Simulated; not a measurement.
# Cr(100) / 2 × (2 Ir(100), 2 Cr(100)) / Cr(100): do interface resistances add?, part 2 of 2

Aim: resistance against the number of bilayers, first Cr(100) / 2 × (2 Ir(100), 2 Cr(100)) / Cr(100).

unnamed code; plane-wave DFT, PBE, PAW files; ballistic transport by layer matching (Landauer), zero bias.

So far. Step 4 (With 4 films, bilayers 4): The conductance of the junction is 3.6e14 S/m², 3.8 % under the 3.8e14 S/m² of the last finished run, within the error estimates, leads' steps apart, of 7.9 and 7.1 %. The estimate from the leads' steps, 1840 %, is larger still.

## Step 5: With 5 films, bilayers 5

The stack now holds 5 films; the k-mesh follows the cell, and the energies span -0.27 to 0.27 eV.

System of this step: Cr(100) / 5 × (2 Ir(100), 2 Cr(100)) / Cr(100). The cell holds 30 atoms: 20 Cr and 10 Ir. Its edges and angles: a = 2.884 Å, b = 2.884 Å, c = 45.852 Å, α = 90.0°, β = 90.0°, γ = 90.0°. It derives from Cr and Ir. Regions: lead, 12 atoms (12 Cr); films, 18 atoms (10 Ir and 8 Cr). The structure is stacked along c, and the current runs across the ab planes.

File input.yaml:

```yaml
crystal:
  lattice:
    - [2.8839, 0.0, 0.0]
    - [0.0, 2.8839, 0.0]
    - [0.0, 0.0, 45.8515610334]
  atoms:
    - { symbol: Cr, position: [0.0, 0.0, 0.0157241102] }
    - { symbol: Cr, position: [0.5, 0.5, 0.0471723307] }
    - { symbol: Cr, position: [0.0, 0.0, 0.0786205512] }
    - { symbol: Cr, position: [0.5, 0.5, 0.1100687716] }
    - { symbol: Cr, position: [0.0, 0.0, 0.1415169921] }
    - { symbol: Cr, position: [0.5, 0.5, 0.1729652126] }
    - { symbol: Ir, position: [0.0, 0.0, 0.2072411023] }
    - { symbol: Ir, position: [0.5, 0.5, 0.2443446614] }
[... 18 atom lines left out ...]
    - { symbol: Cr, position: [0.0, 0.0, 0.8899312284] }
    - { symbol: Cr, position: [0.5, 0.5, 0.9213794488] }
    - { symbol: Cr, position: [0.0, 0.0, 0.9528276693] }
    - { symbol: Cr, position: [0.5, 0.5, 0.9842758898] }
kpoints:
  mp_grid: { grid: [13, 13, 1] }
hamiltonian:
  xc: pbe
scf:
  occupations: { method: fermi_dirac, width: 0.1 }
output:
  transmission:
    leads: [[0, 1]]
    kmesh: [26, 26]
    e_range: [-0.27, 0.27]
    de: 0.036
  write_potential: true
  write_density: true
  volumetric_format: npy
```

Run with:

```bash
$ dft run input.yaml --threads 4 --pin off --max-ram 8192MiB --backend cpu --events-out ev --progress --plain --runs-dir out
```

Wall time 92 s (4 threads of AMD EPYC 9R45, shared host); peak memory 3.4 GiB.

This step gave:

| Quantity | Value |
| --- | --- |
| free energy | -186904.3718 eV |
| energy at zero smearing | -186903.6676 eV |
| Fermi energy | 21.36 eV |
| ballistic conductance of the lead | 1.24e15 S/m² |
| lead conductance per cell | 1.326 G₀ |
| conductance of the junction | 3.48e14 S/m² |
| junction conductance per cell | 0.3736 G₀ |
| estimated errors of the junction's conductance | 0.6, 4.8, 6.8, 454.4, 1.4 % (energy step, band edges, k-mesh, leads' steps, distance from neutral) |
| area resistance that the stack adds (contact term taken off, spin by spin) | 2.064 fΩ m² |

Per spin. Table of transmission, zone mean by energy, zero at the Fermi level:

```csv
energy (eV),"transmission, zone mean"
-0.270,0.295
-0.234,0.283
-0.198,0.317
-0.162,0.298
-0.126,0.341
-0.090,0.325
-0.054,0.334
-0.018,0.393
0.018,0.393
0.054,0.382
0.090,0.425
0.126,0.434
0.162,0.442
0.198,0.397
0.234,0.343
0.270,0.303
```

The conductance of the junction is 3.5e14 S/m², 4.5 % under the 3.6e14 S/m² of the last finished run, within the error estimates, leads' steps apart, of 7.1 and 6.8 %. The estimate from the leads' steps, 454 %, is larger still.

## Step 6: All levels side by side

Times are for 4 threads of AMD EPYC 9R45, shared host. The runs compared:

```csv
no.,bilayers,"area resistance that the stack adds (contact term taken off, spin by spin) (fΩ m²)",conductance of the junction (S/m²),time,memory (GiB)
1,2,1.468,4.39e14,1.9 min,1.5
2,3,1.829,3.79e14,67 s,2.1
3,4,1.933,3.65e14,80 s,2.7
4,5,2.064,3.48e14,92 s,3.4
```

## Step 7: With 3 films

A repeat with a deliberate mistake in the input, to see how the program answers it.

This step: plane-wave DFT, PBE, PAW files; ballistic transport by layer matching (Landauer), zero bias; changed: output.transmission.temperature = 0.5, scf.max_iter = 60.

System of this step: Cr(100) / 3 × (2 Ir(100), 2 Cr(100)) / Cr(100). The cell holds 22 atoms: 16 Cr and 6 Ir. Its edges and angles: a = 2.884 Å, b = 2.884 Å, c = 33.279 Å, α = 90.0°, β = 90.0°, γ = 90.0°. It derives from Cr and Ir. Regions: lead, 12 atoms (12 Cr); films, 10 atoms (6 Ir and 4 Cr). The structure is stacked along c, and the current runs across the ab planes.

File input.yaml:

```yaml
crystal:
  lattice:
    - [2.8839, 0.0, 0.0]
    - [0.0, 2.8839, 0.0]
    - [0.0, 0.0, 33.27873662]
  atoms:
    - { symbol: Cr, position: [0.0, 0.0, 0.0216647347] }
    - { symbol: Cr, position: [0.5, 0.5, 0.0649942041] }
    - { symbol: Cr, position: [0.0, 0.0, 0.1083236735] }
    - { symbol: Cr, position: [0.5, 0.5, 0.1516531429] }
    - { symbol: Cr, position: [0.0, 0.0, 0.1949826123] }
    - { symbol: Cr, position: [0.5, 0.5, 0.2383120817] }
    - { symbol: Ir, position: [0.0, 0.0, 0.2855375239] }
    - { symbol: Ir, position: [0.5, 0.5, 0.3366589388] }
    - { symbol: Cr, position: [0.0, 0.0, 0.383884381] }
    - { symbol: Cr, position: [0.5, 0.5, 0.4272138504] }
    - { symbol: Ir, position: [0.0, 0.0, 0.4744392925] }
    - { symbol: Ir, position: [0.5, 0.5, 0.5255607075] }
    - { symbol: Cr, position: [0.0, 0.0, 0.5727861496] }
    - { symbol: Cr, position: [0.5, 0.5, 0.616115619] }
    - { symbol: Ir, position: [0.0, 0.0, 0.6633410612] }
    - { symbol: Ir, position: [0.5, 0.5, 0.7144624761] }
    - { symbol: Cr, position: [0.0, 0.0, 0.7616879183] }
    - { symbol: Cr, position: [0.5, 0.5, 0.8050173877] }
    - { symbol: Cr, position: [0.0, 0.0, 0.8483468571] }
    - { symbol: Cr, position: [0.5, 0.5, 0.8916763265] }
    - { symbol: Cr, position: [0.0, 0.0, 0.9350057959] }
    - { symbol: Cr, position: [0.5, 0.5, 0.9783352653] }
kpoints:
  mp_grid: { grid: [13, 13, 1] }
hamiltonian:
  xc: pbe
scf:
  occupations: { method: fermi_dirac, width: 0.1 }
  max_iter: 60
output:
  transmission:
    leads: [[0, 1]]
    kmesh: [26, 26]
    e_range: [-0.27, 0.27]
    de: 0.036
    temperature: 0.5
  write_potential: true
  write_density: true
  volumetric_format: npy
```

Run time: 0.04 s. Hardware: 4 threads; peak memory 0.095 GiB.

The input was rejected at the start.

The program's message: “Error: invalid value for `output.transmission.temperature`: must be finite and ≥ 1.2; got 0.5 K”

The change that led to it: output.transmission.temperature = 0.5.

## Step 8: Results

- area resistance, 2 films: 1.47 fΩ m²
- area resistance, 3 films: 1.83 fΩ m²
- area resistance, 4 films: 1.93 fΩ m²
- area resistance, 5 films: 2.06 fΩ m²

What this shows: The stack adds 1.5 fΩ m² with 2 films and 2.1 fΩ m² with 5. From 3 films on no step exceeds the two runs' error estimates together, so further interfaces add little that these runs resolve. Atoms sit on ideal sites and aren't relaxed. Spin-orbit coupling is left out, which matters for Ir. The runs have no spin polarisation, although Cr can order magnetically, which would change the channels. The program's estimate of the error from the leads' steps alone runs to 1840 %, although the steps are small; only longer leads would test it. Ir(100) is stretched by 6.2 % in plane to fit Cr(100), at its own atomic volume.

[Logs are printed without paths, hosts, clocks, repeated set-up lines and the standing remarks that a program may print on its own settings, such as how far it seeks lower states.]

[Hosts, paths, dates, database ids (printed as entryN), source tags and the programs' standing remarks are cut or masked in the printed files.]
